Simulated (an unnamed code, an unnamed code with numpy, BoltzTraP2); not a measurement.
**Band extrema and thermoelectric coefficients of MgSnS2 (invented, CuAu-ordered zincblende type)**

Wanted: the gap, valleys, effective masses and constant-relaxation-time transport of MgSnS2 (invented, CuAu-ordered zincblende type).

Main program and level: unnamed code; DFT LDA, scalar-relativistic, plane waves, PAW.

Most raw output is cut from this account.

## (1) Set-up

Symmetry: P-4m2, No. 115, tetragonal system. The conventional cell has a = 3.985 Å, b = 3.985 Å, c = 5.635 Å, α = 90.00°, β = 90.00°, γ = 90.00°. Mg has 4 S at 2.44 Å nearest. Nearest to Sn lie 4 S at 2.44 Å. Nearest to S lie 2 Sn at 2.44 Å and 2 Mg at 2.44 Å. Farther neighbours and most contacts between anions are not listed.

## (2) A first look on a coarse mesh

A coarse mesh with broad smearing shows cheaply whether there is a gap and how far the cell is from rest. The later settings follow from it.

File input.yaml:

```yaml
crystal:
  lattice:
    - [3.9845, 0.0, 0.0]
    - [0.0, 3.9845, 0.0]
    - [0.0, 0.0, 5.63494]
  atoms:
    - { symbol: Mg, position: [0.0, 0.0, 0.0] }
    - { symbol: Sn, position: [0.5, 0.5, 0.5] }
    - { symbol: S, position: [0.0, 0.5, 0.25] }
    - { symbol: S, position: [0.5, 0.0, 0.75] }
kpoints:
  mp_grid: { grid: [4, 4, 4] }
hamiltonian:
  xc: lda
scf:
  occupations: { method: gaussian, width: 0.1 }
output:
  forces: true
  stress: true
  eigenvalues: true
```

Launch:

```console
$ dft run input.yaml --threads 2 --pin off --max-ram 5120MiB --backend cpu --events-out ev --progress --plain --runs-dir out
```

Wall time 0.66 s (2 threads of AMD EPYC 9R45, shared host); peak memory 0.34 GiB.

Numbers from this step:

- free energy: -9521.8262 eV
- energy at zero smearing: -9521.8188 eV
- smearing term TS: 0.01481 eV
- pressure: 12.98 GPa
- energy per atom: -2380.4547 eV
- volume per atom: 22.37 Å³
- gap on the ground-state mesh: 0 eV

Force by atom:

```tsv
atom	x (eV/Å)	y (eV/Å)	z (eV/Å)	size
Mg1	0.00	0.00	0.00	0.00
Sn2	0.00	0.00	0.00	0.00
S3	0.00	0.00	-2.24	2.24
S4	0.00	0.00	2.24	2.24
```

The cell starts compressed (13.0 GPa), and the mesh shows no gap.

## (3) Rough relaxation

The start is far from rest, so a rough relaxation on the coarse mesh comes first.

Edit input.yaml of step 2 so:

```diff
@@ -11,3 +11,3 @@
 kpoints:
-  mp_grid: { grid: [4, 4, 4] }
+  mp_grid: { grid: [6, 6, 4] }
 hamiltonian:
@@ -20 +20,6 @@
   eigenvalues: true
+relax:
+  adjacent_minimum: "off"
+  f_tol: 0.05
+  max_steps: 80
+  cell: { stress_tol: 0.5 }
```

Run time: 4.1 s. Hardware: 2 threads; peak memory 0.41 GiB; 8 s of CPU time.

Relaxation path:

```tsv
step	energy less that of the first step (eV)	largest force component (eV/Å)	pressure (GPa)	volume (Å³)
1	0.0000	2.1370	12.95	89.46
2	-1.0315	0.7748	3.26	101.29
3	-1.1608	0.0126	-0.03	106.78
4*	-1.1640	0.0143	-0.01	106.78
```

Relaxation steps marked * repeat the geometry before them on a plane-wave basis chosen anew for their cell, so energy and pressure can jump there.

Forces are held to the 8 operations that the run works with; a distortion that breaks them can't arise in this run.

```tsv
conventional cell, symmetrised	before	after	change
a (Å)	3.985	4.220	+5.9 %
b (Å)	3.985	4.220	+5.9 %
c (Å)	5.635	5.997	+6.4 %
volume (Å³/atom)	22.37	26.70	+19.4 %
```

The atoms that moved most (Å, as changes of fractional coordinates times the final cell):

```tsv
atom	dx	dy	dz	length
S4	0.000	0.000	0.258	0.258
S3	0.000	0.000	-0.258	0.258
```

Final coordinates:

```xyz
4
Lattice="4.2195 0.0000 0.0000 0.0000 4.2195 0.0000 0.0000 0.0000 5.9974" Properties=species:S:1:pos:R:3 pbc="T T T"
Mg    0.0000    0.0000    0.0000
Sn    2.1098    2.1098    2.9987
S     0.0000    2.1098    1.2409
S     2.1098    0.0000    4.7565
```

This step gave:

```
free energy                         : -9522.9805 eV
energy at zero smearing             : -9522.9800 eV
smearing term TS                    : 9.36e-4 eV
pressure                            : -0.01462 GPa
energy per atom                     : -2380.7450 eV
volume per atom                     : 26.70 Å³
VBM k                               : -0.5, -0.5, -0.5
CBM k                               : -0.5, -0.5, 0
gap on the ground-state mesh        : 0.07561 eV
direct gap on the ground-state mesh : 1.058 eV
```

The relaxation ends with a largest force component of 0.014 eV/Å and a pressure of -0.01 GPa.

## (4) Relaxing the structure

Gaps and masses hang on the geometry, which is therefore relaxed at this level first.

File input.yaml:

```yaml
crystal:
  lattice:
    - [4.2195325008, 0.0, 0.0]
    - [0.0, 4.2195325008, 0.0]
    - [0.0, 0.0, 5.9974469414]
  atoms:
    - { symbol: Mg, position: [0.0, 0.0, 0.0] }
    - { symbol: Sn, position: [0.5, 0.5, 0.5] }
    - { symbol: S, position: [0.0, 0.5, 0.2069085546] }
    - { symbol: S, position: [0.5, 0.0, 0.7930914454] }
kpoints:
  mp_grid: { grid: [8, 8, 6] }
hamiltonian:
  xc: lda
scf:
  occupations: { method: gaussian, width: 0.01 }
output:
  forces: true
  stress: true
  eigenvalues: true
relax:
  adjacent_minimum: "off"
  f_tol: 0.005
  max_steps: 80
  cell: { stress_tol: 0.05 }
```

It took 17 s on 2 threads; peak memory 0.47 GiB; 32 s of CPU time.

The steps of the relaxation:

```tsv
step	energy less that of the first step (eV)	largest force component (eV/Å)	pressure (GPa)	volume (Å³)
1	0.0000	0.0113	0.01	106.78
2	-0.0020	0.0085	-0.02	106.84
3	-0.0066	0.0487	-0.08	106.43
4	-0.0059	0.1035	0.12	105.96
5	-0.0072	0.0079	-0.02	106.31
6	-0.0077	0.0081	0.02	106.43
7	-0.0077	0.0001	0.00	106.44
8*	-0.0078	0.0002	0.00	106.44
```

Relaxation steps marked * repeat the geometry before them on a plane-wave basis chosen anew for their cell, so energy and pressure can jump there. Relaxation step 4 was tried and not accepted.

Forces are held to the 8 operations that the run works with; a distortion that breaks them can't arise in this run.

```tsv
conventional cell, symmetrised	before	after	change
a (Å)	4.220	4.124	-2.3 %
b (Å)	4.220	4.124	-2.3 %
c (Å)	5.997	6.258	+4.3 %
volume (Å³/atom)	26.70	26.61	-0.3 %
```

The atoms that moved most (Å, as changes of fractional coordinates times the final cell):

```tsv
atom	dx	dy	dz	length
S3	0.000	0.000	0.017	0.017
S4	0.000	0.000	-0.017	0.017
```

Numbers from this step:

```yaml
free_energy: -9522.9886 eV
pressure: 0.001099 GPa
energy_per_atom: -2380.7471 eV
volume_per_atom: 26.61 Å³
gap_on_the_ground_state_mesh: 0.2255 eV
direct_gap_on_the_ground_state_mesh: 1.095 eV
```

The relaxation ends with a largest force component of 2.0e-4 eV/Å and a pressure of 0.00 GPa.

## (5) Tighter thresholds

The runs that follow take small differences, which need a base closer to rest than an ordinary relaxation gives.

input.yaml, the sections that differ from step 4:

```yaml
crystal:
  lattice:
    - [4.1242587414, 0.0, 0.0]
    - [0.0, 4.1242587414, 0.0]
    - [0.0, 0.0, 6.2576563904]
  atoms:
    - { symbol: Mg, position: [0.0, 0.0, 0.0] }
    - { symbol: Sn, position: [0.5, 0.5, 0.5] }
    - { symbol: S, position: [0.0, 0.5, 0.2096051207] }
    - { symbol: S, position: [0.5, 0.0, 0.7903948793] }
relax:
  adjacent_minimum: "off"
  f_tol: 0.001
  max_steps: 60
  cell: { stress_tol: 0.01 }
# kpoints, hamiltonian, scf, output: as in step 4
```

Run time: 4.8 s. Hardware: 2 threads; peak memory 0.46 GiB.

Little changed from the start: no atom moved by 0.005 Å and no cell edge by 0.1 %.

## (6) Band mesh and path

Transport needs the bands over the whole zone. They are solved at fixed density on 14×14×10 points, with empty bands.

input.yaml, the sections that differ from step 5:

```yaml
kpoints:
  mp_grid: { grid: [8, 8, 6] }
  band_path:
    path:
      - [[0.0, 0.0, 0.0], [0.0, 0.5, 0.0], [0.5, 0.5, 0.0], [0.0, 0.0, 0.0], [0.0, 0.0, 0.5], [0.0, 0.5, 0.5], [0.5, 0.5, 0.5], [0.0, 0.0, 0.5]]
      - [[0.0, 0.5, 0.0], [0.0, 0.5, 0.5]]
      - [[0.5, 0.5, 0.0], [0.5, 0.5, 0.5]]
    npoints: 8
scf:
  occupations: { method: gaussian, width: 0.01 }
  n_extra_bands: 10
output:
  eigenvalues: true
  boltztrap: { nscf_kmesh: [14, 14, 10] }
checkpoint:
  read: start.run
  write: ck
  compress: false
  write_wavefunctions: false
  write_every: 100000
# crystal, hamiltonian: as in step 5
# relax: removed
```

It took 9.5 s on 2 threads; peak memory 0.59 GiB.

The electronic bands at the labelled points (eV, zero at the Fermi level of the run; v1 is the highest filled band, c1 the lowest empty one):

```tsv
point	v4	v3	v2	v1	c1	c2	c3	c4
Γ	-2.96	-2.34	-2.34	-2.21	0.90	2.22	2.49	2.49
halfway	-3.29	-3.28	-2.42	-0.86	1.23	2.12	2.71	3.41
X	-4.19	-2.81	-2.74	-0.33	1.58	2.24	2.96	3.37
halfway	-4.03	-3.59	-3.37	-0.72	0.84	1.14	3.74	3.91
M	-3.86	-3.86	-3.49	-1.49	0.11	0.11	2.96	5.03
halfway	-4.09	-3.31	-3.11	-0.58	0.98	1.76	3.41	4.64
Γ	-2.96	-2.34	-2.34	-2.21	0.90	2.22	2.49	2.49
halfway	-3.38	-2.56	-2.56	-1.31	0.91	2.37	2.74	2.74
Z	-3.08	-2.94	-2.94	-0.50	0.59	2.57	3.01	3.01
halfway	-3.28	-2.95	-2.82	-0.97	1.49	2.02	2.78	3.26
R	-3.03	-2.80	-2.70	-1.82	0.78	2.52	2.95	3.61
halfway	-3.78	-3.45	-3.17	-0.68	1.27	1.60	3.61	4.08
A	-4.12	-4.12	-3.80	-0.11	1.54	1.54	3.56	3.73
halfway	-3.94	-3.24	-2.83	-0.67	1.36	2.13	3.08	4.30
Z	-3.08	-2.94	-2.94	-0.50	0.59	2.57	3.01	3.01
jump to X	-4.19	-2.81	-2.74	-0.33	1.58	2.24	2.96	3.37
halfway	-3.52	-2.80	-2.72	-1.01	1.19	2.62	2.72	3.43
R	-3.03	-2.80	-2.70	-1.82	0.78	2.52	2.95	3.61
jump to M	-3.86	-3.86	-3.49	-1.49	0.11	0.11	2.96	5.03
halfway	-3.99	-3.99	-3.64	-0.81	0.69	0.69	3.46	4.31
A	-4.12	-4.12	-3.80	-0.11	1.54	1.54	3.56	3.73
```

On this path the gap is indirect, 0.23 eV, with the valence top at A and the conduction bottom at M. The least direct gap is 1.09 eV.

## (7) Locating the extrema

An extremum need not lie on a mesh point. Small steps around each candidate give slope and curvature, and a Newton step moves towards the true extremum.

input.yaml, the sections that differ from step 6:

```yaml
kpoints:
  mp_grid: { grid: [8, 8, 6] }
output:
  eigenvalues: true
  eigenstates:
    kpoints:
      - [0.071428571, -0.5, 0.0]
      - [0.104382272, -0.5, 0.0]
      - [0.071428571, -0.467046299, 0.0]
      - [0.071428571, -0.5, 0.05]
      - [0.094730357, -0.476698215, 0.0]
      - [0.094730357, -0.523301785, 0.0]
      - [0.094730357, -0.5, 0.035355339]
      - [0.094730357, -0.5, -0.035355339]
      - [0.071428571, -0.476698215, 0.035355339]
      - [0.071428571, -0.476698215, -0.035355339]
      - [0.038474871, -0.5, 0.0]
      - [0.071428571, -0.532953701, 0.0]
      - [0.071428571, -0.5, -0.05]
      - [0.048126786, -0.523301785, 0.0]
      - [0.048126786, -0.476698215, 0.0]
      - [0.048126786, -0.5, -0.035355339]
      - [0.048126786, -0.5, 0.035355339]
      - [0.071428571, -0.523301785, -0.035355339]
      - [0.071428571, -0.523301785, 0.035355339]
# crystal, hamiltonian, scf, checkpoint: as in step 6
```

It took 2.7 s on 2 threads; peak memory 0.45 GiB.

## (8) Locating the extrema

input.yaml, the sections that differ from step 7:

```yaml
output:
  eigenvalues: true
  eigenstates:
    kpoints:
      - [0.058445683, -0.5, 0.0]
      - [0.06943025, -0.5, 0.0]
      - [0.058445683, -0.489015433, 0.0]
      - [0.058445683, -0.5, 0.016666667]
      - [0.066212945, -0.492232738, 0.0]
      - [0.066212945, -0.507767262, 0.0]
      - [0.066212945, -0.5, 0.011785113]
      - [0.066212945, -0.5, -0.011785113]
      - [0.058445683, -0.492232738, 0.011785113]
      - [0.058445683, -0.492232738, -0.011785113]
      - [0.047461116, -0.5, 0.0]
      - [0.058445683, -0.510984567, 0.0]
      - [0.058445683, -0.5, -0.016666667]
      - [0.050678421, -0.507767262, 0.0]
      - [0.050678421, -0.492232738, 0.0]
      - [0.050678421, -0.5, -0.011785113]
      - [0.050678421, -0.5, 0.011785113]
      - [0.058445683, -0.507767262, -0.011785113]
      - [0.058445683, -0.507767262, 0.011785113]
# crystal, kpoints, hamiltonian, scf, checkpoint: as in step 7
```

Run time: 2.6 s. Hardware: 2 threads; peak memory 0.45 GiB; 5.1 s of CPU time.

## (9) Effective masses

Central differences along 13 directions give the curvature at each extremum. Two step lengths are used, which the caption names.

input.yaml, the sections that differ from step 8:

```yaml
output:
  eigenvalues: true
  eigenstates:
    kpoints:
      - [-0.5, -0.5, 0.0]
      - [-0.494748831, -0.5, 0.0]
      - [-0.5, -0.494748831, 0.0]
      - [-0.5, -0.5, 0.007967496]
      - [-0.496286863, -0.496286863, 0.0]
      - [-0.496286863, -0.503713137, 0.0]
      - [-0.496286863, -0.5, 0.00563387]
      - [-0.496286863, -0.5, -0.00563387]
      [... 257 more points cut here ...]
# crystal, kpoints, hamiltonian, scf, checkpoint: as in step 8
```

It took 9.9 s on 2 threads; peak memory 0.65 GiB.

Numbers from this step:

* gap: 0.2255 eV
* least direct gap at the extrema: 1.095 eV

Principal masses from central differences at 0.008 and 0.03 1/Å; none where several bands meet, where no mass tensor could be fitted or where the gap at the point is too small for a parabola. Band extrema:

```tsv
band	point	k1	k2	k3	valleys in the zone	degeneracy	E - E_VBM (eV)	direct gap there (eV)	m1 (m_e)	m2 (m_e)	m3 (m_e)	DOS mass of one valley (m_e)	conductivity mass (m_e)	non-parabolicity (1/eV)
conduction	M	-0.5	-0.5	0	1	2	0.2255	1.598	-	-	-	-	-	-
conduction	Z	0	0	-0.5	1	1	0.7034	1.095	0.274	0.283	0.283	0.28	0.28	-
conduction	R	0	-0.5	-0.5	2	1	0.891	2.603	0.447	0.626	0.677	0.574	0.565	-
valence	A	-0.5	-0.5	-0.5	1	1	0	1.653	0.253	0.859	0.859	0.571	0.477	-
valence	(0.06,-0.5,0)	0.0573	-0.5	0	4	1	-0.2134	1.861	0.293	1.09	2.17	0.886	0.627	-
```

Cartesian directions of the cell. Directional masses, by row:

```tsv
band	point	branch from the edge	offset from the edge (eV)	m along 100 (m_e)	m along 010 (m_e)	m along 001 (m_e)	m along 110 (m_e)	m along 101 (m_e)	m along 011 (m_e)	m along 111 (m_e)
conduction	M	1	0	0.606	0.606	0.374	0.899	0.463	0.463	0.613
conduction	M	2	0	0.48	0.48	0.374	0.383	0.42	0.42	0.38
conduction	Z	1	0	0.283	0.283	0.274	0.283	0.278	0.278	0.28
conduction	R	1	0	0.678	0.627	0.448	0.651	0.538	0.522	0.564
valence	A	1	0	0.859	0.859	0.253	0.86	0.391	0.391	0.477
valence	(0.06,-0.5,0)	1	0	2.17	1.09	0.294	1.46	0.516	0.462	0.627
```

The refined gap is 0.226 eV, within a few meV of the value on the ground-state mesh.

## (10) Transport from the interpolated bands

Boltzmann transport with one relaxation time: doping only moves the chemical potential, and τ drops out of the Seebeck and Hall coefficients.

This step: DFT LDA, scalar-relativistic, plane waves, PAW (unnamed code with numpy post-processing).

This step gave:

- hole density-of-states mass at 300 K: 0.586 m_e, all valleys
- electron density-of-states mass at 300 K: 0.796 m_e, all valleys; rough where light
- gap used: 0.2255 eV

Rigid bands, constant relaxation time; rows that the mesh does not resolve are left out; y agrees with x. Transport, by row, the first 40 of 48 rows:

```tsv
T (K)	doping (cm^-3, + holes)	mu - E_VBM (eV)	S x (uV/K)	S z (uV/K)	sigma/tau x (1/(Ω m s))	sigma/tau z (1/(Ω m s))	kappa_e/tau x (W/(m K s))	kappa_e/tau z (W/(m K s))	S² sigma/tau x (W/(m K² s))	S² sigma/tau z (W/(m K² s))	R_H, B along z (cm³/C)	Lorenz number (1e-8 V²/K²)	conductivity mass (m_e)	minority/majority carriers	mean S with tau ~ 1/DOS (uV/K)
300	-1.00e21	0.6324	-25.2	-26.1	3.98e19	6.23e19	2.89e14	4.50e14	2.53e10	4.24e10	-0.00648	2.41	0.595	2.70e-13	-10.5
300	-3.00e20	0.4156	-55.3	-55.5	1.36e19	2.07e19	9.32e13	1.43e14	4.14e10	6.38e10	-0.0207	2.3	0.53	3.90e-9	-34.2
300	-1.00e20	0.3144	-106.4	-106.3	4.68e18	7.17e18	2.99e13	4.57e13	5.30e10	8.10e10	-0.0621	2.13	0.512	5.90e-7	-74
300	-3.00e19	0.2532	-185.7	-186.6	1.43e18	2.18e18	8.55e12	1.30e13	4.93e10	7.60e10	-0.209	1.99	0.503	2.10e-5	-142.2
300	-1.00e19	0.2154	-271.1	-272.4	4.81e17	7.31e17	2.82e12	4.33e12	3.54e10	5.42e10	-0.628	1.96	0.499	2.70e-4	-223.1
300	-3.00e18	0.181	-368.7	-367.2	1.46e17	2.21e17	9.65e11	1.72e12	1.98e10	2.99e10	-2.08	2.37	0.496	0.0034	-315.9
300	-1.00e18	0.1523	-440.1	-414.4	5.08e16	7.88e16	6.89e11	1.79e12	9.85e9	1.35e10	-5.79	5.85	0.483	0.03	-362.3
300	-1.00e17	0.1139	-267.7	-47.8	1.57e16	3.20e16	1.40e12	3.53e12	1.13e9	73000000	-10.7	33.2	-	0.58	-17.5
300	1.00e17	0.0996	-12	212.2	1.40e16	3.54e16	1.55e12	3.23e12	2010000	1.59e9	-2.94	33.3	-	0.58	210.3
300	1.00e18	0.061	368.2	398.4	3.36e16	1.12e17	7.88e11	1.58e12	4.56e9	1.78e10	5.11	5.85	0.485	0.03	351.6
300	3.00e18	0.0317	323.6	328.6	9.42e16	3.22e17	7.37e11	2.16e12	9.87e9	3.48e10	2.03	2.38	0.498	0.0033	279.1
300	1.00e19	-0.0047	230.8	232.6	3.09e17	1.06e18	1.86e12	6.38e12	1.65e10	5.74e10	0.621	2	0.503	2.40e-4	184.4
300	3.00e19	-0.0479	149.8	151.5	9.10e17	3.14e18	5.68e12	1.99e13	2.04e10	7.20e10	0.207	2.1	0.511	1.50e-5	106.4
300	1.00e20	-0.1231	84.8	87.4	2.84e18	9.97e18	2.08e13	7.44e13	2.05e10	7.61e10	0.0619	2.47	0.54	2.50e-7	39.1
300	3.00e20	-0.2195	73.2	77.4	7.35e18	2.70e19	5.89e13	2.13e14	3.94e10	1.62e11	0.0195	2.64	0.608	2.00e-9	-15.1
300	1.00e21	-0.3356	55.9	49.7	2.06e19	7.60e19	1.56e14	5.38e14	6.45e10	1.88e11	0.00415	2.41	0.721	6.70e-12	7.8
600	-1.00e21	0.625	-51.8	-52.2	3.94e19	6.16e19	5.61e14	8.61e14	1.06e11	1.68e11	-0.00654	2.35	0.602	2.00e-7	-21.2
600	-3.00e20	0.4039	-103.2	-104	1.33e19	2.04e19	1.68e14	2.60e14	1.41e11	2.20e11	-0.0209	2.11	0.541	4.90e-5	-68.5
600	-1.00e20	0.2902	-175	-174.4	4.58e18	7.03e18	5.54e13	8.89e13	1.40e11	2.14e11	-0.0621	2.06	0.523	0.0013	-131.3
600	-3.00e19	0.2073	-257.2	-244.1	1.44e18	2.24e18	2.41e13	5.26e13	9.51e10	1.33e11	-0.197	3.28	0.507	0.021	-197.7
600	-1.00e19	0.1522	-273.7	-196.9	6.06e17	1.03e18	2.72e13	7.60e13	4.54e10	3.99e10	-0.413	9.69	-	0.16	-168
600	-3.00e18	0.1193	-193.3	-42	4.02e17	8.08e17	3.58e13	9.30e13	1.50e10	1.43e9	-0.441	17	-	0.54	-48.9
600	-1.00e18	0.1084	-141.5	25.4	3.68e17	8.01e17	3.84e13	9.40e13	7.37e9	5.17e8	-0.377	18.5	-	0.81	3.3
600	-1.00e17	0.1033	-114	56.1	3.58e17	8.08e17	3.93e13	9.34e13	4.65e9	2.55e9	-0.333	18.8	-	0.98	27.1
600	1.00e17	0.1022	-107.6	62.9	3.56e17	8.11e17	3.95e13	9.32e13	4.12e9	3.21e9	-0.322	18.8	-	0.98	32.3
600	1.00e18	0.0972	-78	92.3	3.49e17	8.27e17	4.01e13	9.19e13	2.13e9	7.04e9	-0.268	18.8	-	0.81	55
600	3.00e18	0.0862	-10.6	149.9	3.45e17	8.86e17	4.05e13	8.73e13	38700000	1.99e10	-0.135	17.8	-	0.54	99.4
600	1.00e19	0.0528	159.9	249.3	4.17e17	1.29e18	3.50e13	6.91e13	1.07e10	8.02e10	0.18	10.9	-	0.16	173.3
600	3.00e19	-0.0039	231	248.6	8.70e17	3.00e18	2.62e13	6.50e13	4.64e10	1.85e11	0.174	4.13	0.546	0.02	160
600	1.00e20	-0.0886	183.2	184.6	2.61e18	9.23e18	4.76e13	1.50e14	8.75e10	3.15e11	0.0586	2.83	0.586	0.0012	84
600	3.00e20	-0.186	146.1	140.5	6.98e18	2.51e19	1.22e14	3.76e14	1.49e11	4.95e11	0.0176	2.65	0.65	6.20e-5	22.3
600	1.00e21	-0.3117	117.1	95.2	2.01e19	6.90e19	3.23e14	8.91e14	2.75e11	6.26e11	0.00326	2.35	0.774	1.60e-6	4
900	-1.00e21	0.611	-79.7	-77.5	3.88e19	6.01e19	8.23e14	1.20e15	2.46e11	3.61e11	-0.00662	2.3	0.614	3.40e-5	-33
900	-3.00e20	0.3826	-141.7	-141	1.29e19	1.99e19	2.48e14	3.94e14	2.60e11	3.97e11	-0.021	2.16	0.555	0.0021	-96
900	-1.00e20	0.2537	-207.2	-192.2	4.66e18	7.32e18	1.24e14	2.66e14	2.00e11	2.70e11	-0.0583	3.43	-	0.033	-151.4
900	-3.00e19	0.1651	-205.2	-122.4	2.06e18	3.64e18	1.49e14	3.87e14	8.68e10	5.45e10	-0.112	9.8	-	0.26	-130.7
900	-1.00e19	0.1286	-145.2	-18.7	1.58e18	3.17e18	1.79e14	4.37e14	3.33e10	1.11e9	-0.113	14	-	0.62	-72.2
900	-3.00e18	0.1149	-109	27.8	1.48e18	3.15e18	1.90e14	4.42e14	1.75e10	2.43e9	-0.103	15	-	0.87	-43.3
900	-1.00e18	0.1109	-97.3	41.2	1.45e18	3.16e18	1.92e14	4.42e14	1.38e10	5.36e9	-0.0989	15.2	-	0.95	-34.6
900	-1.00e17	0.1092	-91.9	47.2	1.44e18	3.16e18	1.93e14	4.42e14	1.22e10	7.05e9	-0.0969	15.2	-	1	-30.7
```

(Part 1 of 2 ends here.)

[Launcher and loader lines and one remark on files are left out of these logs.]

[Logs are printed without paths, hosts, clocks, repeated set-up lines and the standing remarks that a program may print on its own settings, such as how far it seeks lower states.]

[Hosts, paths, dates, database ids (printed as entryN), source tags and the programs' standing remarks are cut or masked in the printed files.]
